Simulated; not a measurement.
# Scatterers in a linear Co chain, part 2 of 5

Which defect blocks the current most, and in which spin?

DFT RPBE, plane waves, PAW; relaxation of a chain's period (the session's first sound run).

So far, absolute moment (μB): step 2 (relaxing the period) 2.30.

## (3) The perfect wire

This step: DFT RPBE, plane waves, PAW; channels and complex bands of a perfect chain.

At the relaxed period the Bloch states of the perfect chain are found at each energy: those that move forward count the open channels, and those that decay describe how a disturbance dies away inside the wire itself. An energy step of 0.035 eV is under the 0.039 eV that the program asks for its thermal average at 300 K.

input.yaml

```yaml
crystal:
  lattice:
    - [7.5, 0.0, 0.0]
    - [0.0, 7.5, 0.0]
    - [0.0, 0.0, 2.2617831416]
  atoms:
    - { symbol: Co, position: [0.5, 0.5, 0.0], spin: 2.1 }
magnetization:
  spin_polarized: true
kpoints:
  mp_grid: { grid: [1, 1, 36] }
scf:
  occupations: { method: fermi_dirac, width: 0.05 }
hamiltonian:
  xc: rpbe
output:
  transmission:
    e_range: [-2, 2]
    de: 0.035
    kmesh: [1, 1]
    reduced_basis: true
    leads: [[0, 0]]
```

Run with:

```sh
dft run input.yaml --threads 4 --pin off --max-ram 8192MiB --backend cpu --events-out ev --progress --plain --runs-dir out
```

Numbers of over 12 decimals in the logs are rounded to 6 here.

Log:

```text
[...]
Crystal: 1 atoms, lattice volume = 127.225 Å³
Basis set: ecut = 420 eV, 2511 PW (Γ)
Bands: 14, of which v1, the nominal top of the filled ones, is band 9 counted from 1 (8 counted from 0)
Symmetry: 16 space group operations
[...]
k-points: 19 of 36
[...]
Starting moments: Σ|m| = 2.1 μB on 1 of 1 site
[...]
SCF iter   1: F=—  HF=-5127.301021 eV  |F-HF|=—  |Δ(HF+E_count)|=         —  Δρ=3.06e-2 (↑3.06e-2 ↓9.29e-3)  dr2=1.21e0  dr2_m=3.37e-1  M=2.373 μB ∫|m|=2.385 μB  β_m=0.30  ethr=3.10e-3  ⟨swp⟩=5.3  Hψ=3076  notcnv=0
[...]
SCF iter  10: F=-5128.284379 eV  HF=-5128.284380 eV  |F-HF|=6.10e-8  |Δ(HF+E_count)|=   3.62e-7  Δρ=5.08e-6 (↑4.12e-6 ↓5.08e-6)  dr2=6.40e-8  dr2_m=9.73e-10  M=2.275 μB ∫|m|=2.302 μB  ethr=5.88e-10  ⟨swp⟩=3.7  Hψ=2207  notcnv=0
SCF 1 converged in 10 iterations: F = -5128.284379 eV  dr2 = 6.40e-8
[...]
transmission: 6 of 36 steps passed
transmission: 9 of 36 steps passed
[...]
transmission: 36 of 36 steps passed
Symmetry: 8 space group operations
[...]
SCF iter   1: F=—  HF=-5128.284380 eV  |F-HF|=—  |Δ(HF+E_count)|=         —  Δρ=5.10e-6 (↑4.14e-6 ↓5.10e-6)  dr2=6.42e-8  dr2_m=9.80e-10  M=2.275 μB ∫|m|=2.302 μB  ethr=5.88e-10  ⟨swp⟩=1.2  Hψ=5821  notcnv=0
[...]
spin=Collinear: Resta preconditioning applied to the charge; magnetization (m = ρ↑ − ρ↓) channel mixes plain (no charge-response kernel on spin).
SCF iter   2: F=—  HF=-5128.284169 eV  |F-HF|=—  |Δ(HF+E_count)|=   2.11e-4  Δρ=2.46e-4 (↑2.12e-4 ↓2.46e-4)  dr2=2.63e-5  dr2_m=4.91e-6  M=2.275 μB ∫|m|=2.302 μB  ethr=5.88e-6  ⟨swp⟩=1.0  Hψ=3070  notcnv=0
[...]
SCF iter   4: F=—  HF=-5128.284380 eV  |F-HF|=—  |Δ(HF+E_count)|=   1.08e-4  Δρ=1.86e-6 (↑1.86e-6 ↓1.63e-6)  dr2=6.78e-9  dr2_m=3.32e-11  M=2.275 μB ∫|m|=2.302 μB  ethr=5.88e-10  ⟨swp⟩=1.0  Hψ=1330  notcnv=0
an SCF along what the orbitals of the run's state read of its open shells (or to have them read: on a GPU, or by another smearing), with 8 of the crystal's symmetry operations given up, reached no lower state that the run goes on to. This is no proof of a minimum
[...]
SCF iter   3: F=—  HF=-5128.284133 eV  |F-HF|=—  |Δ(HF+E_count)|=   4.32e-4  Δρ=9.86e-5 (↑9.86e-5 ↓8.52e-5)  dr2=1.72e-5  dr2_m=1.54e-6  M=2.275 μB ∫|m|=2.302 μB  ethr=4.36e-6  ⟨swp⟩=1.0  Hψ=1629  notcnv=0
[...]
SCF converged after 10 iterations
Magnetization: 2.2750 μB (9.6375 up, 7.3625 down)
Absolute magnetization: 2.3018 μB (∫|ρ↑−ρ↓|, with the PAW one-centre terms)
[...]
Per-site moments (μB) at R_I (Å): [(2.096025, 0.93298554591)]
Free energy (F): -5128.284379 eV
[...]
Internal energy: -5128.275546 eV  (E = F + TS)
E sigma→0 (E₀):  -5128.279963 eV
Entropy (-TS):   -0.008834 eV (-8.834 meV/atom)
Fermi energy:    -2.265153 eV
[...]
--- Band table (eV; the first three rows and the last of 38) ---
  k-point 0 ↑: bands = [... 5 lower, -5.2346, -4.5216, -4.1939, -3.3465, -3.3465, -0.2957, -0.2957, 1.3701, ... 1 higher]
  k-point 1 ↑: bands = [... 5 lower, -5.2312, -4.5081, -4.1900, -3.3738, -3.3738, -0.2579, -0.2579, 1.3919, ... 1 higher]
  k-point 2 ↑: bands = [... 5 lower, -5.2210, -4.4676, -4.1782, -3.4523, -3.4523, -0.1477, -0.1477, 1.4571, ... 1 higher]
  k-point 18 ↓: bands = [... 5 lower, -3.7109, -2.5161, -1.1469, -1.1124, 1.5024, 5.4144, 7.4576, 7.4576, ... 1 higher]
--- Transmission ---
  basis      : 497 plane waves across, 3 finite elements along
  points     : 1, standing for a mesh of 1 x 1
  filling    : by the input's occupations and mesh, since the crystals that have channels conduct as metals do. If one of these is a semiconductor, that mesh has misplaced its level
  energies   : 115 from -2.000000 to 1.990000 eV about the Fermi level, 0.035000 eV apart; the leads are filled to 0.000000 eV, and channels, transmission and decay are at -0.005000 eV
  crystal 0  : Co1, at the sites [0, 0], period 2.2618 Å: whole cells are its period
    offset         : up to 0.0000 Å between an atom of the period and one for which it stands
    filled         : 11.4 meV under the level at which it is neutral
    channels       : 1.000000e0 up, 4.000000e0 down
    conductance    : 3.4436e14 S/m² at 300 K; may be off by some 0.0 % by where its bands' edges are placed, 0.0 % from the distance to neutral
```

Elapsed: 14 s, on 4 threads of INTEL XEON PLATINUM 8581C at 2.30GHz (Emerald Rapids), shared host; peak memory 0.55 GiB.

Numbers from this step:

* energy at zero smearing: -5128.2800 eV
* total moment: 2.275 μB
* absolute moment: 2.302 μB
* channels at the energy nearest the Fermi level, spin up: 1
* channels at the energy nearest the Fermi level, spin down: 4
* conductance of the lead as this run defines it: 2.500 G₀
* band gap: 0 eV

Table of open channels of the lead by energy, zero at the Fermi level:

```tsv
energy (eV)	spin up	spin down
-2.000	4	1
-1.895	5	1
-1.790	5	1
-1.685	5	1
-1.615	5	1
-1.510	5	1
-1.405	4	3
-1.300	4	3
-1.195	4	3
-1.090	3	3
-0.985	1	3
-0.915	1	3
-0.810	1	5
-0.705	1	5
-0.600	1	5
-0.495	1	5
-0.390	1	5
-0.285	1	5
-0.215	1	4
-0.110	1	4
-0.005	1	4
0.100	1	4
0.205	1	4
0.310	1	4
0.415	1	4
0.485	1	5
0.590	1	5
0.695	1	5
0.800	1	5
0.905	1	5
1.010	1	5
1.115	1	5
1.185	1	1
1.290	1	1
1.395	1	1
1.500	1	1
1.605	1	1
1.710	1	1
1.815	1	1
1.885	1	1
```

Spin up; the slowest values at each energy, most degenerate partners merged, listed up to 1.5 1/Å. The Im kz of the slowest decaying states by energy, zero at the Fermi level:

```tsv
energy (eV)	decay 1 (Å⁻¹)	decay 2 (Å⁻¹)	decay 3 (Å⁻¹)	decay 4 (Å⁻¹)
-2.0000	0.320	0.816	1.25	1.26
-1.7550	0.945	1.22	1.24	1.38
-1.5100	1.04	1.19	1.22	1.35
-1.2650	0.442	1.12	1.16	1.20
-0.9850	0.141	0.271	0.713	1.13
-0.7400	0.251	0.398	0.855	1.10
-0.4950	0.310	0.488	0.961	1.07
-0.2500	0.346	0.560	1.04	1.05
-0.0050	0.367	0.620	1.00	1.10
0.2400	0.376	0.672	0.969	1.08
0.4850	0.375	0.717	0.933	1.06
0.7650	0.362	0.762	0.890	1.05
1.0100	0.339	0.797	0.851	1.03
1.2550	0.305	0.810	0.829	1.01
1.5000	0.256	0.767	0.858	0.970
1.7450	0.183	0.721	0.884	0.934
```

Spin down; the slowest values at each energy, most degenerate partners merged, listed up to 1.5 1/Å. Im kz of the slowest decaying states against energy, zero at the Fermi level:

```tsv
energy (eV)	decay 1 (Å⁻¹)	decay 2 (Å⁻¹)	decay 3 (Å⁻¹)	decay 4 (Å⁻¹)
-2.0000	0.499	0.673	0.986	1.25
-1.7550	0.376	0.603	0.901	1.20
-1.5100	0.173	0.520	0.795	1.16
-1.2650	0.418	0.653	1.10	1.17
-0.9850	0.242	0.379	1.04	1.14
-0.7400	0.967	1.12	1.13	1.30
-0.4950	0.887	1.09	1.10	1.27
-0.2500	0.0374	0.789	1.07	1.07
-0.0050	0.528	0.661	1.04	1.04
0.2400	0.474	0.711	1.00	1.01
0.4850	0.836	0.968	0.990	1.14
0.7650	0.926	0.945	0.962	1.11
1.0100	0.888	0.940	1.02	1.07
1.2550	0.110	0.211	0.332	0.848
1.5000	0.161	0.346	0.582	0.806
1.7450	0.171	0.435	0.731	0.762
```

By hand: the program gives 3.4436 × 10^14 S/m² over the cell's cross-section of 56.25 Å² = 5.625 × 10^-19 m², so one cell conducts 1.937 × 10^-4 S. Divided by G0 = 2e²/h = 7.748 × 10^-5 S this is 2.50 G0, a resistance of 5.16 kΩ.

At the computed energy nearest the Fermi level there are 1 spin-up and 4 spin-down channels, and the thermal average gives 2.50 G₀.

## (4) The open system, 14 atoms

This step: DFT RPBE, plane waves, PAW; transmission of a junction in a chain.

System of this step: linear Co chain, one atom moved sideways, not relaxed. The cell holds 14 atoms: 14 Co. Its edges and angles: a = 7.500 Å, b = 7.500 Å, c = 31.665 Å, α = 90.0°, β = 90.0°, γ = 90.0°. Regions: held atoms, 8 atoms (8 Co); free atoms, 6 atoms (6 Co). Vacuum lies along a and b. The structure's axis is c.

The cell is now read as a scatterer between two semi-infinite leads, named by two sites one period apart. The scattering states in its self-consistent potential are matched to the leads' states at each energy. One point across is taken, as for a wire in vacuum.

input.yaml

```yaml
crystal:
  lattice:
    - [7.5, 0.0, 0.0]
    - [0.0, 7.5, 0.0]
    - [0.0, 0.0, 31.6649639821]
  atoms:
    - { symbol: Co, position: [0.5, 0.5, 0.0], spin: 2.1 }
    - { symbol: Co, position: [0.5, 0.5, 0.071428571], spin: 2.1 }
    - { symbol: Co, position: [0.5, 0.5, 0.142857143], spin: 2.1 }
    - { symbol: Co, position: [0.5, 0.5, 0.214285714], spin: 2.1 }
    - { symbol: Co, position: [0.5, 0.5, 0.285714286], spin: 2.1 }
    - { symbol: Co, position: [0.5, 0.5, 0.357142857], spin: 2.1 }
    - { symbol: Co, position: [0.5, 0.5, 0.428571429], spin: 2.1 }
    - { symbol: Co, position: [0.553333333, 0.5, 0.5], spin: 2.1 }
    - { symbol: Co, position: [0.5, 0.5, 0.571428571], spin: 2.1 }
    - { symbol: Co, position: [0.5, 0.5, 0.642857143], spin: 2.1 }
    - { symbol: Co, position: [0.5, 0.5, 0.714285714], spin: 2.1 }
    - { symbol: Co, position: [0.5, 0.5, 0.785714286], spin: 2.1 }
    - { symbol: Co, position: [0.5, 0.5, 0.857142857], spin: 2.1 }
    - { symbol: Co, position: [0.5, 0.5, 0.928571429], spin: 2.1 }
magnetization:
  spin_polarized: true
kpoints:
  mp_grid: { grid: [1, 1, 4] }
scf:
  occupations: { method: fermi_dirac, width: 0.05 }
hamiltonian:
  xc: rpbe
output:
  transmission:
    e_range: [-2, 2]
    de: 0.035
    kmesh: [1, 1]
    reduced_basis: true
    leads: [[13, 0]]
  dos: { projected: true, e_range: [-4, 3] }
  write_potential: true
  write_density: true
  volumetric_format: npy
  elf: true
```

Log:

```text
[...]
Crystal: 14 atoms, lattice volume = 1781.154 Å³
Basis set: ecut = 420 eV, 34801 PW (Γ)
Bands: 161, of which v1, the nominal top of the filled ones, is band 119 counted from 1 (118 counted from 0)
Symmetry: 4 space group operations
[...]
k-points: 3 of 4
[...]
Starting moments: Σ|m| = 29.4 μB on 14 of 14 sites
[...]
SCF iter   1: F=—  HF=-71781.269575 eV  |F-HF|=—  |Δ(HF+E_count)|=         —  Δρ=3.23e-2 (↑3.23e-2 ↓9.05e-3)  dr2=2.00e1  dr2_m=4.75e0  M=33.168 μB ∫|m|=33.305 μB  β_m=0.30  ethr=3.10e-3  ⟨swp⟩=7.5  Hψ=3951  notcnv=0  defer=33
[...]
SCF iter  18: F=-71796.490916 eV  HF=-71796.490916 eV  |F-HF|=1.82e-9  |Δ(HF+E_count)|=   1.02e-8  Δρ=5.67e-7 (↑8.30e-8 ↓5.67e-7)  dr2=3.82e-9  dr2_m=1.33e-9  M=31.544 μB ∫|m|=32.038 μB  ethr=1.71e-11  ⟨swp⟩=13.8  Hψ=4241  notcnv=0
SCF 1 converged in 18 iterations: F = -71796.490916 eV  dr2 = 3.82e-9
[...]
transmission: 80 of 480 steps passed
transmission: 120 of 480 steps passed
[...]
transmission: 480 of 480 steps passed
Symmetry: 2 space group operations
[...]
Starting moments: Σ|m| = 29.4 μB on 14 of 14 sites; this step starts from the density that it was given
[...]
SCF iter   4: F=—  HF=-71796.490918 eV  |F-HF|=—  |Δ(HF+E_count)|=   6.44e-4  Δρ=8.92e-5 (↑2.76e-5 ↓8.92e-5)  dr2=3.32e-4  dr2_m=2.51e-5  M=31.542 μB ∫|m|=32.040 μB  ethr=4.20e-7  ⟨swp⟩=1.0  Hψ=2640  notcnv=0
[...]
WARN: The output density's exchange-correlation potential varies sharply where the density is thin. Do not read a vacuum level from v_tot or v_xc, or from such a field of the output density. On a cell that repeats whose density bears no net charge and no dipole along the vacuum's axis use v_es (v_loc + v_h of the components); under efield.dipole_correction with no amplitude use v_es + v_field, which holds any externa [...]
SCF converged after 18 iterations
Magnetization: 31.5442 μB (134.7721 up, 103.2279 down)
Absolute magnetization: 32.0382 μB (∫|ρ↑−ρ↓|, with the PAW one-centre terms)
[...]
Per-site moments (μB) at R_I (Å): [(2.097318, 0.932986), (2.097524, 0.932986), (2.098222, 0.932986), (2.096996, 0.932986), (2.097653, 0.932986), (2.098760, 0.932986), (2.098120, 0.932986), (2.098653, 0.947463), (2.098120, 0.932986), (2.098760, 0.932986), (2.097653, 0.932986), (2.096996, 0.932986), (2.098222, 0.932986), (2.097524, 0.932986)]
Free energy (F): -71796.490916 eV
[...]
Internal energy: -71796.371487 eV  (E = F + TS)
E sigma→0 (E₀):  -71796.431202 eV
Entropy (-TS):   -0.119429 eV (-8.531 meV/atom)
Fermi energy:    -2.267236 eV
[...]
--- Band table (eV; the first three rows and the last of 6) ---
  k-point 0 ↑: bands = [... 115 lower, -3.9393, -3.9342, -3.9307, -3.9066, -3.8996, -3.8292, -3.8241, -3.6577, ... 38 higher]
  k-point 1 ↑: bands = [... 115 lower, -3.9407, -3.9379, -3.9323, -3.9309, -3.8778, -3.8109, -3.8032, -3.7361, ... 38 higher]
  k-point 2 ↑: bands = [... 115 lower, -3.9394, -3.9379, -3.9352, -3.9332, -3.9326, -3.7936, -3.7834, -3.7209, ... 38 higher]
  k-point 2 ↓: bands = [... 115 lower, -1.5247, -1.5150, -1.5125, -1.5072, -1.5067, -1.4852, -1.4829, -1.4779, ... 38 higher]
--- Transmission ---
  basis      : 497 plane waves across, 40 finite elements along
  points     : 1, standing for a mesh of 1 x 1
[...]
crystal 0  : Co1, at the sites [13, 0], period 2.2618 Å, over 29.40 Å; its Hamiltonian steps by up to 4.6 meV
[...]
filled         : 1.3 meV over the level at which it is neutral
    channels       : 1.000000e0 up, 4.000000e0 down
[...]
junction   : crystal 0 to crystal 0, 0.44 to 29.84 Å
    transmission   : 9.974802e-1 up, 3.888848e0 down
    error estimate : 4.921952e-5 up, 6.020411e-4 down from the reduction of the transverse basis, at the most 4.662297e-3 at 0.800000 eV
    conductance    : 3.3665e14 S/m² at 300 K (3.3666e14 on every other energy)
    error estimate : 0.0 % from the energy spacing and 0.0 % from band edges of the leads and from resonances (wavevectors taken as independent; lower de), 0.0 % from the reduction of the transverse basis, 0.0 % from the steps of its leads' Hamiltonians or their offsets (lay more layers), 0.0 % from the distance to neutral
    resistance     : 2.7035e-5 Ω µm² beyond half of each lead's own
```

It took 4 min on 4 threads; peak memory 5.5 GiB.

Numbers from this step:

- energy at zero smearing: -71796.4312 eV
- total moment: 31.54 μB
- absolute moment: 32.04 μB
- transmission at the energy nearest the Fermi level, spin up: 0.9975
- transmission at the energy nearest the Fermi level, spin down: 3.889
- step of the lead's Hamiltonian: 4.6 meV
- conductance of the junction: 2.444 G₀

Table of transmission by energy, zero at the Fermi level:

```tsv
energy (eV)	spin up	spin down
-2.000	3.93	0.997
-1.790	3.82	0.997
-1.615	3.81	0.997
-1.545	3.88	0.997
-1.405	3.83	1.73
-1.195	2.23	2.50
-0.985	1.000	2.82
-0.810	1.000	3.60
-0.705	0.999	3.80
-0.600	0.999	3.01
-0.390	0.998	3.77
-0.215	0.998	3.89
-0.005	0.997	3.89
0.205	0.997	3.92
0.345	0.997	3.93
0.415	0.997	3.93
0.590	0.997	3.89
0.800	0.997	3.02
1.010	0.997	3.28
1.185	0.996	0.971
1.395	0.995	0.986
1.605	0.993	0.990
1.815	0.986	0.991
```

Open channels of the lead against energy, zero at the Fermi level:

```tsv
energy (eV)	spin up	spin down
-2.00	4	1
-1.90	5	1
-1.79	5	1
-1.69	5	1
-1.58	5	1
-1.48	5	1
-1.37	4	3
-1.23	4	3
-1.12	3	3
-1.02	1	3
-0.92	1	3
-0.81	1	5
-0.70	1	5
-0.60	1	5
-0.49	1	5
-0.39	1	5
-0.28	1	5
-0.18	1	4
-0.07	1	4
-0.01	1	4
0.07	1	4
0.17	1	4
0.28	1	4
0.38	1	5
0.48	1	5
0.59	1	5
0.69	1	5
0.80	1	5
0.91	1	5
1.01	1	5
1.11	1	1
1.22	1	1
1.36	1	1
1.47	1	1
1.57	1	1
1.68	1	1
1.78	1	1
1.89	1	1
1.99	3	1
```

Projected DOS an atom over height of the atomic layer and energy from the Fermi level. Layers: Co Co Co Co Co Co Co Co Co Co Co Co Co Co (hydrogen named only where alone); broadened by a Gaussian of 0.15 eV, since few k-points sample the long cell.

Ten even steps from '0' (0.17 states/eV) to '9' (4.02 states/eV), each cell a mean:
```
00000000000000
33333222223333
88888887888888
66666666666666
22222222222222
22222222222222
22222223222222
55555555555555
98989988899898
55555555555555
66666666666666
88878887888788
99999999999999
66666667666666
33333334333333
33333334333333
67677667667767
77877887887787
44444543454444
22222211122222
00000000000000
00000000000000
```
Columns: height of the atomic layer (Å) from 0 to 29.4; rows upwards: energy from the Fermi level (eV) from -3.98 to 1.47.

Site moment by atom:

```tsv
atom	site moment (μB)
Co1	2.10
Co2	2.10
Co3	2.10
Co4	2.10
Co5	2.10
Co6	2.10
Co7	2.10
Co8	2.10
Co9	2.10
Co10	2.10
Co11	2.10
Co12	2.10
Co13	2.10
Co14	2.10
```

Spin density in the ca plane at fractional y = 0.500, with atoms of Co within 0.2 Å of it.

Values in e/Å³, 11 rows by 16 columns, each cell a mean:
```
0.0 0.0 0.0 0.0 0.0 0.0 0.0 0.0 0.0 0.0 0.0 0.0 0.0 0.0 0.0 0.0
0.0 0.0 0.0 0.0 0.0 0.0 0.0 0.0 0.0 0.0 0.0 0.0 0.0 0.0 0.0 0.0
0.0 0.0 0.0 0.0 0.0 0.0 0.0 0.0 0.0 0.0 0.0 0.0 0.0 0.0 0.0 0.0
0.1 0.0 0.0 0.0 0.0 0.0 0.0 0.0 0.0 0.0 0.0 0.0 0.0 0.0 0.0 0.0
2.7 0.1 0.9 0.1 0.4 0.2 0.3 0.7 0.1 0.5 0.0 0.9 0.1 0.4 0.2 0.3
0.9 0.1 3.1 0.3 2.2 1.0 1.0 2.4 0.2 3.0 0.1 3.2 0.2 2.4 0.9 1.1
0.0 0.0 0.4 0.0 0.1 0.1 0.2 0.3 0.0 0.1 0.0 0.4 0.0 0.1 0.1 0.2
0.0 0.0 0.0 0.0 0.0 0.0 0.0 0.0 0.0 0.0 0.0 0.0 0.0 0.0 0.0 0.0
0.0 0.0 0.0 0.0 0.0 0.0 0.0 0.0 0.0 0.0 0.0 0.0 0.0 0.0 0.0 0.0
0.0 0.0 0.0 0.0 0.0 0.0 0.0 0.0 0.0 0.0 0.0 0.0 0.0 0.0 0.0 0.0
0.0 0.0 0.0 0.0 0.0 0.0 0.0 0.0 0.0 0.0 0.0 0.0 0.0 0.0 0.0 0.0
```
Columns run along c (16.0 Å, from fractional 0.49 to 1.00 of the cell), rows up along a (7.5 Å). Atoms in or near the plane, at fractional coordinates: Co at (0.50, 0.55), Co at (0.57, 0.50), Co at (0.64, 0.50), Co at (0.71, 0.50), Co at (0.79, 0.50), Co at (0.86, 0.50), Co at (0.93, 0.50).

Valence density in the ca plane at fractional y = 0.500, with atoms of Co within 0.2 Å of it. It is the smooth field of the valence electrons, not physical close to the nuclei.

Values in e/Å³, 11 rows by 16 columns, each cell a mean:
```
 0  0  0  0  0  0  0  0  0  0  0  0  0  0  0  0
 0  0  0  0  0  0  0  0  0  0  0  0  0  0  0  0
 0  0  0  0  0  0  0  0  0  0  0  0  0  0  0  0
 1  0  0  0  0  0  0  0  0  0  0  0  0  0  0  0
20  1  5  1  4  2  2  4  1  5  0  5  1  4  2  2
 8  1 22  2 16  8  8 16  2 22  1 22  2 17  7  8
 0  0  2  0  1  1  1  1  0  2  0  2  0  2  1  1
 0  0  0  0  0  0  0  0  0  0  0  0  0  0  0  0
 0  0  0  0  0  0  0  0  0  0  0  0  0  0  0  0
 0  0  0  0  0  0  0  0  0  0  0  0  0  0  0  0
 0  0  0  0  0  0  0  0  0  0  0  0  0  0  0  0
```
Columns run along c (16.0 Å, from fractional 0.49 to 1.00 of the cell), rows up along a (7.5 Å). Atoms in or near the plane, at fractional coordinates: Co at (0.50, 0.55), Co at (0.57, 0.50), Co at (0.64, 0.50), Co at (0.71, 0.50), Co at (0.79, 0.50), Co at (0.86, 0.50), Co at (0.93, 0.50).

ELF in the ca plane at fractional y = 0.500, with atoms of Co within 0.2 Å of it. It is the smooth field of the valence electrons, not physical close to the nuclei.

Ten even steps from '0' (0.01) to '9' (0.97), each cell a mean:
```
00000000000000000000000000000000000000000000
00000000000000000000000000000000000000000000
11110000000000000000000000000000000000000000
22211110011111111000001111111100001111111100
22222211112222222111112222222211112222222211
22223211123322233211123332233211113332233321
33223210123322233210123322233310113322223321
66322211123223223211113223223211112322322311
99522256322256422236422236522225522226632224
88422399622289722279832269832259942249952238
33222278522279622259622259732248832238842227
22232122222234322123212224322212212223422212
33332100123222233210123322223310013322223311
22332111123322333211123332233311113332233321
22221111123322222211122222222211112222222211
11110000111222211110011112211110011111111110
00000000000111100000000011110000000011110000
00000000000000000000000000000000000000000000
00000000000000000000000000000000000000000000
00000000000000000000000000000000000000000000
```
Columns run along c (16.0 Å, from fractional 0.49 to 1.00 of the cell), rows up along a (7.5 Å). Atoms in or near the plane, at fractional coordinates: Co at (0.50, 0.55), Co at (0.57, 0.50), Co at (0.64, 0.50), Co at (0.71, 0.50), Co at (0.79, 0.50), Co at (0.86, 0.50), Co at (0.93, 0.50).

By hand: the program gives 3.3665 × 10^14 S/m² over the cell's cross-section of 56.25 Å² = 5.625 × 10^-19 m², so one cell conducts 1.894 × 10^-4 S. Divided by G0 = 2e²/h = 7.748 × 10^-5 S this is 2.44 G0, a resistance of 5.28 kΩ.

The conductance is 2.44 G₀, with 1 spin-up and 4 spin-down channels open in the lead. The lead's Hamiltonian steps by 4.6 meV, which the program lets pass, though it counts in the error estimate.

[end of part 2 of 5]

[Logs are printed without paths, hosts, clocks, repeated set-up lines and the standing remarks that a program may print on its own settings, such as how far it seeks lower states.]

[Hosts, paths, dates, database ids (printed as entryN), source tags and the programs' standing remarks are cut or masked in the printed files.]
